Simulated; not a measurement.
## Amorphous C: valence band and core levels

How wide do site differences make the core lines of amorphous C?

Calculated with an electronic-structure code; DFT, PBEsol, plane-wave PAW, default files, scalar-relativistic.

Most raw output is cut from this account.

## (1) Starting point

The cell holds 36 atoms: 36 C. Its edges and angles: a = 6.512 Å, b = 6.512 Å, c = 6.512 Å, α = 90.0°, β = 90.0°, γ = 90.0°. How the cell was made: glass; density 2.6 g/cm³; hottest run set to 3500 K; random start, relaxed, three short dynamics runs, relaxed.

## (2) Relaxation

Random starting positions are first pushed apart, with loose settings.

Contents of input.yaml:

```yaml
crystal:
  lattice:
    - [6.5121219206, 0.0, 0.0]
    - [0.0, 6.5121219206, 0.0]
    - [0.0, 0.0, 6.5121219206]
  atoms:
    - { symbol: C, position: [0.2616121342, 0.2984911434, 0.8142257406] }
    - { symbol: C, position: [0.0919159421, 0.600100526, 0.7285605268] }
    - { symbol: C, position: [0.1879010734, 0.0551466273, 0.2749693679] }
    - { symbol: C, position: [0.6574330149, 0.5622656628, 0.1500622633] }
    - { symbol: C, position: [0.4326307908, 0.6692972986, 0.4227846733] }
    - { symbol: C, position: [0.6331843993, 0.9674359525, 0.6830648223] }
    - { symbol: C, position: [0.3916248331, 0.1872525697, 0.3459606656] }
    - { symbol: C, position: [0.3181466006, 0.9242168965, 0.4709098854] }
[... 24 atom lines left out ...]
    - { symbol: C, position: [0.9889826274, 0.9634961174, 0.9878528399] }
    - { symbol: C, position: [0.2455694152, 0.5988832018, 0.4358691437] }
    - { symbol: C, position: [0.3584517288, 0.0880217305, 0.1507389914] }
    - { symbol: C, position: [0.1815195187, 0.7381557834, 0.1802473626] }
kpoints:
  mp_grid: { grid: [1, 1, 1] }
scf:
  occupations: { method: fermi_dirac, width: 0.1 }
  n_extra_bands: 24
hamiltonian:
  xc: pbesol
  pseudopotentials: { kind: paw }
output:
  forces: true
basis:
  ecutwfc: 320
relax:
  f_tol: 0.2
  max_steps: 25
```

The run is started by

```sh
dft run input.yaml --threads 3 --pin off --max-ram 8192MiB --backend cpu --events-out ev --progress --plain --runs-dir out
```

Run time: 21 s. Hardware: 3 threads of Intel Xeon at 2.80GHz (Skylake/Cascade Lake), shared host; peak memory 0.35 GiB.

The run stopped before the relaxation met all its tests.

The program's message: “Error: geometry relaxation did not converge after 25 steps: max|allowed force component| = 1.18e0 eV/Å (threshold 2.0e-1). Raise `relax.max_steps` over both its present limit and 25, loosen `relax.f_t …”

## (3) Dynamics at 3500 K

A short run with the thermostat set to 3500 K, starting from rest and too brief to equilibrate, lets the random network rearrange; the cutoff and mesh are cut down, since only a plausible structure is wanted. It starts from the last accepted geometry of the run before, which hadn't met its force target.

Contents of input.yaml:

```yaml
crystal:
  lattice:
    - [6.5121219206, 0.0, 0.0]
    - [0.0, 6.5121219206, 0.0]
    - [0.0, 0.0, 6.5121219206]
  atoms:
    - { symbol: C, position: [0.31019244, 0.34096613, 0.75364759] }
    - { symbol: C, position: [0.20655157, 0.67649901, 0.69440208] }
    - { symbol: C, position: [0.17760033, -0.02096306, 0.26987455] }
    - { symbol: C, position: [0.55322889, 0.45347692, 0.16487729] }
    - { symbol: C, position: [0.34432571, 0.64231015, 0.50867859] }
    - { symbol: C, position: [0.68247709, 1.00830023, 0.78402909] }
    - { symbol: C, position: [0.45249537, 0.10845666, 0.45113698] }
    - { symbol: C, position: [0.29894895, 0.93063337, 0.47994187] }
[... 24 atom lines left out ...]
    - { symbol: C, position: [0.99721505, 0.91352159, 1.00441194] }
    - { symbol: C, position: [0.23724187, 0.49659205, 0.39196809] }
    - { symbol: C, position: [0.34016547, 0.14048723, 0.24513131] }
    - { symbol: C, position: [0.14772819, 0.80405098, 0.10751903] }
kpoints:
  mp_grid: { grid: [1, 1, 1] }
scf:
  occupations: { method: fermi_dirac, width: 0.1 }
  n_extra_bands: 24
hamiltonian:
  xc: pbesol
  pseudopotentials: { kind: paw }
output:
  forces: true
basis:
  ecutwfc: 320
md:
  timestep: 1.5
  n_steps: 150
  ensemble: nvt_langevin
  temperature: 3500
  seed: 1
```

The job ended after 2.2 min (3 threads; peak memory 0.37 GiB; 4.6 min of CPU time).

The trajectory, sampled:

| time (fs) | T (K) | potential (meV/atom) |
| --- | --- | --- |
| 0.0 | 0 | 0.0 |
| 15.0 | 490 | 53.6 |
| 30.0 | 1041 | 84.7 |
| 45.0 | 1189 | 125.8 |
| 60.0 | 1461 | 172.6 |
| 75.0 | 2147 | 151.8 |
| 90.0 | 2556 | 130.1 |
| 105.0 | 3149 | 116.5 |
| 120.0 | 2946 | 188.8 |
| 135.0 | 2912 | 214.3 |
| 150.0 | 2797 | 256.4 |
| 165.0 | 3049 | 257.8 |
| 180.0 | 3214 | 247.3 |
| 195.0 | 2837 | 290.4 |
| 210.0 | 3196 | 281.9 |
| 225.0 | 3781 | 184.2 |

Mean square displacement at the end: C 0.36 Å².

Positions (Å) and forces (eV/Å) at 225.0 fs:

```xyz
36
Lattice="6.512 0.000 0.000 0.000 6.512 0.000 0.000 0.000 6.512" Properties=species:S:1:pos:R:3:forces:R:3 pbc="T T T"
C     2.109    2.016    5.409    1.789   -3.248    5.539
C     1.046    3.911    4.627   -0.386   -2.861   -0.995
C     0.657   -0.102    1.616    1.120    3.298    0.003
C     2.954    1.880    0.325   -2.272   -0.423   -1.832
C     2.023    3.761    3.513   -3.078   -3.666   -1.857
C     4.565    6.192    4.698    1.486   -2.720    0.062
C     2.785   -0.569    2.431   -0.392    4.936   -2.573
C     2.489    5.101    3.461   -4.417    2.839    5.306
C     4.714    0.230    1.166    4.190    0.585    0.927
C     1.178    5.346    4.370    4.739   -3.720   -4.112
C     3.784    3.033    2.342   -0.590   -0.282   -1.644
C     3.036    4.483    5.697    4.441   -0.691    3.485
C     6.449    2.887    4.391   -0.339    2.813   -4.563
C     2.102    2.192    1.550    2.982   -4.717    1.673
C     3.364    5.402    4.745   -1.743   -0.658   -2.391
C     0.726    1.051    5.239    0.440    2.691   -0.305
C     0.469   -0.318    4.921   -3.490    5.245    2.481
C    -0.319    2.907    2.750    4.699   -0.110    3.400
C     4.028    5.616    2.042    2.405    2.569   -4.116
C    -0.968    2.290    0.514    2.896   -2.214    0.192
C     5.226    2.799    1.831   -2.517    1.505    2.177
C     4.627    1.072    4.994   -1.394    2.871    1.277
C     6.109    0.705    1.406   -6.612    1.987   -1.539
C     4.276    4.439    0.035   -2.387   -2.476    6.096
C     5.747    5.275    5.137   -0.807    7.134    0.434
C     4.519    1.407    0.231   -9.319   -3.932   -0.886
C     6.044    1.920    5.327   -1.520   -0.451   -0.353
C     1.066    4.031    0.857    0.465    0.876   -1.667
C     2.993    2.749    3.581    5.167    1.987   -5.330
C     4.146    4.270    1.581   -0.847   -1.032   -0.588
C     3.286    1.872    4.470    0.017   -2.737    3.954
C     1.772    3.579    5.894    1.181    0.683    0.144
C     5.574    5.051    6.520    0.763    1.150   -1.447
C     1.069    3.179    2.046    2.220    0.721    0.655
C     1.887    0.605    1.866    3.607   -0.776    1.784
C     0.405    5.298    0.948   -2.497   -7.177   -3.394
```

From the last frames. Pair distribution g(r), C–C against r; read off at these points:

r (Å), pair distribution g(r), C–C and a bar:
```
     0.03       0.00 
     0.26       0.00 
     0.48       0.00 
     0.66       0.00 
     0.88       0.00 
     1.11       0.00 
     1.34       1.74 ##################
     1.45       2.85 ##############################
     1.51       2.41 #########################
     1.74       0.52 #####
     1.97       0.17 ##
     2.19       0.66 #######
     2.36       0.86 #########
     2.59       1.49 ################
     2.65       1.57 ################
     2.82       0.97 ##########
     3.05       0.86 #########
     3.22       1.03 ###########
     3.28       1.09 ############
     3.45       0.98 ##########
     3.50       1.24 #############
     3.68       1.07 ###########
     3.90       1.01 ###########
     4.07       1.15 ############
     4.30       0.92 ##########
     4.36       1.22 #############
     4.53       0.85 #########
```

Beyond half the shortest lattice vector, 3.3 Å, g(r) counts periodic images.

Numbers from this step:

```yaml
free_energy: -8835.2691 eV
energy_at_zero_smearing: -8835.2025 eV
smearing_term_ts: 0.1330 eV
fermi_energy: 9.040 eV
gap_by_band_count: 0.4754 eV
symmetry_operations: 1
```

## (4) Dynamics at 1925 K

A short run with the thermostat set to 1925 K, starting from rest and too brief to equilibrate, lets it settle further; the cutoff and mesh are cut down, since only a plausible structure is wanted.

Contents of input.yaml:

```yaml
crystal:
  lattice:
    - [6.5121219206, 0.0, 0.0]
    - [0.0, 6.5121219206, 0.0]
    - [0.0, 0.0, 6.5121219206]
  atoms:
    - { symbol: C, position: [0.3238273933, 0.3095093117, 0.8306020009] }
    - { symbol: C, position: [0.1606867395, 0.6006476439, 0.7104908996] }
    - { symbol: C, position: [0.1008900866, -0.0156185449, 0.2481178934] }
    - { symbol: C, position: [0.453545803, 0.2887000686, 0.0499210628] }
    - { symbol: C, position: [0.3106933517, 0.5775586682, 0.5393838492] }
    - { symbol: C, position: [0.7009290309, 0.950913648, 0.7214598586] }
    - { symbol: C, position: [0.4276670394, -0.0874429489, 0.3732752849] }
    - { symbol: C, position: [0.3822131494, 0.7833637463, 0.5314566347] }
[... 24 atom lines left out ...]
    - { symbol: C, position: [0.8559079315, 0.7756699818, 1.00119289] }
    - { symbol: C, position: [0.1642191504, 0.4881356123, 0.3141939947] }
    - { symbol: C, position: [0.289772348, 0.0928749762, 0.2865491364] }
    - { symbol: C, position: [0.0621283772, 0.813507448, 0.1455799997] }
kpoints:
  mp_grid: { grid: [1, 1, 1] }
scf:
  occupations: { method: fermi_dirac, width: 0.1 }
  n_extra_bands: 24
hamiltonian:
  xc: pbesol
  pseudopotentials: { kind: paw }
output:
  forces: true
basis:
  ecutwfc: 320
md:
  timestep: 1.5
  n_steps: 120
  ensemble: nvt_langevin
  temperature: 1925
  seed: 1
```

The job ended after 2 min (3 threads; peak memory 0.36 GiB; 3.7 min of CPU time).

The trajectory, sampled:

| time (fs) | T (K) | potential (meV/atom) |
| --- | --- | --- |
| 0.0 | 0 | 0.0 |
| 12.0 | 1965 | -243.3 |
| 24.0 | 1946 | -210.1 |
| 36.0 | 1969 | -215.1 |
| 48.0 | 1669 | -206.5 |
| 60.0 | 1622 | -192.3 |
| 72.0 | 1721 | -230.7 |
| 84.0 | 1720 | -243.6 |
| 96.0 | 1563 | -199.0 |
| 108.0 | 1861 | -222.7 |
| 120.0 | 1478 | -177.3 |
| 132.0 | 1973 | -217.6 |
| 144.0 | 1788 | -208.1 |
| 156.0 | 1958 | -210.3 |
| 168.0 | 1484 | -179.3 |
| 180.0 | 1709 | -206.5 |

Mean square displacement at the end: C 0.18 Å².

Positions (Å) and forces (eV/Å) at 180.0 fs:

```xyz
36
Lattice="6.512 0.000 0.000 0.000 6.512 0.000 0.000 0.000 6.512" Properties=species:S:1:pos:R:3:forces:R:3 pbc="T T T"
C     1.762    1.726    5.862   -0.200    0.929    0.846
C     1.052    3.839    4.782   -0.016   -2.179    1.025
C     0.591   -0.334    1.163    2.145    1.802    3.835
C     2.501    1.312    0.602    0.353   -2.464    2.220
C     1.914    3.593    3.629   -1.281   -0.086   -3.943
C     4.151    6.217    4.833    2.014   -0.236    0.241
C     2.773   -0.748    2.437    1.457    1.253   -3.804
C     2.080    4.961    3.226   -1.771    0.091    5.571
C     4.790   -0.560    0.857   -0.822    2.499   -1.553
C     1.473    5.303    4.740    0.767    2.981   -1.816
C     3.577    2.842    2.336   -1.012   -5.393    4.338
C     3.257    3.882    5.784    0.143    4.168    0.122
C     6.439    2.966    4.290   -3.889   -0.500    0.490
C     2.314    1.990    1.910   -0.719    0.851   -0.155
C     3.074    5.333    5.185   -1.798   -3.110    0.692
C     0.242    1.117    5.517    4.458   -1.426   -1.835
C     0.388   -0.252    4.985   -3.398    3.193    0.375
C    -0.258    2.770    2.900    0.731    0.360   -0.518
C     3.981    5.283    1.903    1.956   -0.687   -2.123
C    -1.355    1.571    1.130   -0.600   -4.162   -1.794
C     5.036    2.473    2.099    2.485    1.977    4.852
C     4.222    1.179    5.238   -0.795   -0.019    1.845
C     5.909    0.324    1.268   -3.206    2.499   -0.939
C     4.536    3.756   -0.010   -2.566   -0.148    1.484
C     5.504    5.696    4.956   -0.363   -1.864    1.149
C     3.946    1.053    0.404    2.930   -1.745   -2.516
C     5.642    1.970    5.188    0.099    1.004   -0.001
C     1.182    3.819    0.750   -1.903    2.182    2.765
C     2.776    2.496    3.795    3.439    1.957   -4.205
C     4.133    3.901    1.636    0.591    1.601   -2.848
C     2.904    1.822    4.941    1.458   -1.539   -2.521
C     1.812    3.347    6.086   -0.441   -2.018   -1.326
C     5.437    4.854    6.234    1.481    2.155    2.654
C     1.243    3.079    2.178   -1.493   -0.439   -1.066
C     2.007    0.123    1.583   -1.636    2.287   -0.082
C     0.291    4.998    0.606    1.399   -5.775   -1.461
```

From the last frames. Pair distribution g(r), C–C against r; read off at these points:

| r (Å) | pair distribution g(r), C–C |
| --- | --- |
| 0.03 | 0 |
| 0.14 | 0 |
| 0.26 | 0 |
| 0.37 | 0 |
| 0.54 | 0 |
| 0.66 | 0 |
| 0.77 | 0 |
| 0.88 | 0 |
| 1.00 | 0 |
| 1.11 | 0 |
| 1.23 | 0 |
| 1.34 | 1.20 |
| 1.45 | 3.63 |
| 1.51 | 3.36 |
| 1.62 | 1.52 |
| 1.74 | 0.369 |
| 1.85 | 0.239 |
| 1.97 | 0.116 |
| 2.08 | 0.189 |
| 2.19 | 0.371 |
| 2.36 | 1.49 |
| 2.48 | 1.49 |
| 2.54 | 1.84 |
| 2.59 | 1.43 |
| 2.65 | 1.76 |
| 2.71 | 1.66 |
| 2.82 | 0.842 |
| 2.93 | 0.648 |
| 3.05 | 0.985 |
| 3.22 | 0.983 |
| 3.33 | 0.917 |
| 3.45 | 0.970 |
| 3.56 | 0.733 |
| 3.68 | 1.13 |
| 3.79 | 1.12 |
| 3.90 | 1.07 |
| 3.96 | 1.31 |
| 4.02 | 1.12 |
| 4.19 | 1.03 |
| 4.30 | 0.937 |
| 4.42 | 1.04 |
| 4.53 | 0.834 |

Beyond half the shortest lattice vector, 3.3 Å, g(r) counts periodic images.

This step gave:

```yaml
free_energy: -8842.7022 eV
energy_at_zero_smearing: -8842.6784 eV
smearing_term_ts: 0.04762 eV
fermi_energy: 8.924 eV
gap_by_band_count: 0.7814 eV
```

## (5) Dynamics at 300 K

A short run with the thermostat set to 300 K, starting from rest and too brief to equilibrate, lets it settle further; the cutoff and mesh are cut down, since only a plausible structure is wanted.

Contents of input.yaml:

```yaml
crystal:
  lattice:
    - [6.5121219206, 0.0, 0.0]
    - [0.0, 6.5121219206, 0.0]
    - [0.0, 0.0, 6.5121219206]
  atoms:
    - { symbol: C, position: [0.2705955294, 0.2650523598, 0.9001483537] }
    - { symbol: C, position: [0.1614838127, 0.5894685352, 0.7342666727] }
    - { symbol: C, position: [0.0907914418, -0.0512209372, 0.1785528144] }
    - { symbol: C, position: [0.3839870283, 0.2015335419, 0.0923938208] }
    - { symbol: C, position: [0.2939663103, 0.5517688944, 0.5572604756] }
    - { symbol: C, position: [0.6374491451, 0.9547403346, 0.7420805096] }
    - { symbol: C, position: [0.4257501206, -0.1148221031, 0.37417757] }
    - { symbol: C, position: [0.3193680572, 0.7618320112, 0.4954188955] }
[... 24 atom lines left out ...]
    - { symbol: C, position: [0.8348701161, 0.745352838, 0.9572712213] }
    - { symbol: C, position: [0.1908455381, 0.4727602907, 0.3344915186] }
    - { symbol: C, position: [0.3082023825, 0.0188907997, 0.2430442078] }
    - { symbol: C, position: [0.0446450573, 0.7674768184, 0.093034575] }
kpoints:
  mp_grid: { grid: [1, 1, 1] }
scf:
  occupations: { method: fermi_dirac, width: 0.1 }
  n_extra_bands: 24
hamiltonian:
  xc: pbesol
  pseudopotentials: { kind: paw }
output:
  forces: true
basis:
  ecutwfc: 320
md:
  timestep: 1.5
  n_steps: 80
  ensemble: nvt_langevin
  temperature: 300
  seed: 1
```

Elapsed: 60 s, on 3 threads; peak memory 0.36 GiB; 2.2 min of CPU time.

The trajectory, sampled:

| time (fs) | T (K) | potential (meV/atom) |
| --- | --- | --- |
| 0.0 | 0 | 0.0 |
| 7.5 | 1066 | -149.7 |
| 16.5 | 910 | -145.6 |
| 24.0 | 850 | -159.2 |
| 31.5 | 774 | -161.0 |
| 40.5 | 644 | -152.2 |
| 48.0 | 683 | -167.2 |
| 55.5 | 583 | -154.4 |
| 64.5 | 738 | -178.0 |
| 72.0 | 635 | -171.5 |
| 79.5 | 535 | -174.3 |
| 88.5 | 561 | -181.7 |
| 96.0 | 556 | -183.4 |
| 103.5 | 528 | -181.0 |
| 112.5 | 547 | -186.0 |
| 120.0 | 539 | -189.2 |

Mean square displacement at the end: C 0.048 Å².

Positions (Å) and forces (eV/Å) at 120.0 fs:

```xyz
36
Lattice="6.512 0.000 0.000 0.000 6.512 0.000 0.000 0.000 6.512" Properties=species:S:1:pos:R:3:forces:R:3 pbc="T T T"
C     1.844    1.627    5.853   -0.921    2.080   -1.768
C     0.918    3.704    4.748    0.869    0.882    2.243
C     0.480   -0.392    1.614   -1.129    1.469   -0.517
C     2.531    1.090    0.533   -0.293   -0.935    3.133
C     1.870    3.597    3.542   -0.306   -1.643    0.167
C     4.202    6.080    4.871    0.754   -1.003   -0.717
C     2.743   -0.702    2.515    0.845   -0.402   -0.979
C     2.188    5.047    3.559    0.177   -0.943    1.473
C     4.700   -0.513    0.838   -1.046    0.899    2.556
C     1.327    5.337    4.753   -0.431    0.324   -0.029
C     3.505    2.532    2.396    0.337    0.078    1.070
C     3.015    3.998    5.926    2.270    1.695    0.452
C     6.157    2.968    4.337    0.594   -0.313    0.596
C     2.157    1.852    1.906    1.690   -1.937   -1.124
C     2.912    5.232    5.027   -0.036   -0.989    0.670
C     0.345    1.098    5.323    2.156   -1.113    0.835
C     0.251   -0.232    5.024    0.042   -0.946   -0.649
C    -0.327    2.784    2.924   -0.173   -0.829    0.447
C     3.861    5.261    1.961    1.719   -1.413   -2.848
C    -1.247    1.532    0.940   -2.330    2.134    0.135
C     5.050    2.496    2.046    0.352    0.080    0.087
C     4.316    1.005    5.210   -2.860    1.202    0.980
C     5.793    0.340    1.415    1.691   -2.138    0.135
C     4.233    3.884    0.143   -2.615    0.194    0.332
C     5.478    5.487    5.087   -1.187    0.536    0.718
C     4.056    0.766    0.277   -0.836    1.857    0.120
C     5.621    1.840    5.331    0.567    1.990   -1.049
C     1.003    3.773    0.961    1.335   -0.722   -0.946
C     2.959    2.590    3.782   -0.169    2.091   -1.749
C     4.067    3.703    1.621   -0.147    1.318    1.096
C     2.967    1.782    4.823    1.444   -2.147    0.657
C     1.672    3.275    6.166   -1.305   -0.986   -1.580
C     5.353    4.955    6.506    0.445   -1.720   -0.353
C     1.191    2.989    2.302   -1.207    0.780   -1.429
C     1.910    0.306    1.835   -0.672    0.422   -1.436
C     0.172    4.869    0.921    0.376    0.147   -0.727
```

From the last frames. Pair distribution g(r), C–C against r; read off at these points:

| r (Å) | pair distribution g(r), C–C |
| --- | --- |
| 0.03 | 0 |
| 0.14 | 0 |
| 0.26 | 0 |
| 0.37 | 0 |
| 0.54 | 0 |
| 0.66 | 0 |
| 0.77 | 0 |
| 0.88 | 0 |
| 1.00 | 0 |
| 1.11 | 0 |
| 1.23 | 0 |
| 1.34 | 0.747 |
| 1.51 | 3.23 |
| 1.57 | 4.00 |
| 1.62 | 3.10 |
| 1.74 | 0.0246 |
| 1.85 | 0 |
| 1.97 | 0 |
| 2.08 | 0.206 |
| 2.19 | 0.232 |
| 2.36 | 0.945 |
| 2.48 | 1.56 |
| 2.59 | 1.93 |
| 2.65 | 1.99 |
| 2.71 | 1.57 |
| 2.82 | 0.926 |
| 2.93 | 0.613 |
| 3.05 | 1.06 |
| 3.22 | 0.818 |
| 3.33 | 1.08 |
| 3.39 | 1.27 |
| 3.45 | 1.19 |
| 3.56 | 1.17 |
| 3.68 | 1.01 |
| 3.79 | 0.927 |
| 3.90 | 1.12 |
| 4.02 | 0.959 |
| 4.19 | 0.721 |
| 4.30 | 1.04 |
| 4.36 | 1.19 |
| 4.42 | 0.992 |
| 4.53 | 0.779 |

Beyond half the shortest lattice vector, 3.3 Å, g(r) counts periodic images.

This step gave:

```yaml
free_energy: -8849.5120 eV
energy_at_zero_smearing: -8849.5068 eV
smearing_term_ts: 0.01041 eV
fermi_energy: 8.872 eV
gap_by_band_count: 1.124 eV
```

(Continued in part 2 of 2.)

[Logs are printed without paths, hosts, clocks, repeated set-up lines and the standing remarks that a program may print on its own settings, such as how far it seeks lower states.]

[Hosts, paths, dates, database ids (printed as entryN), source tags and the programs' standing remarks are cut or masked in the printed files.]

[Maps of the electrostatic potential energy from the program leave out the sawtooth potential of an applied field or a dipole correction, so their vacuum need not be flat; work functions include it.]
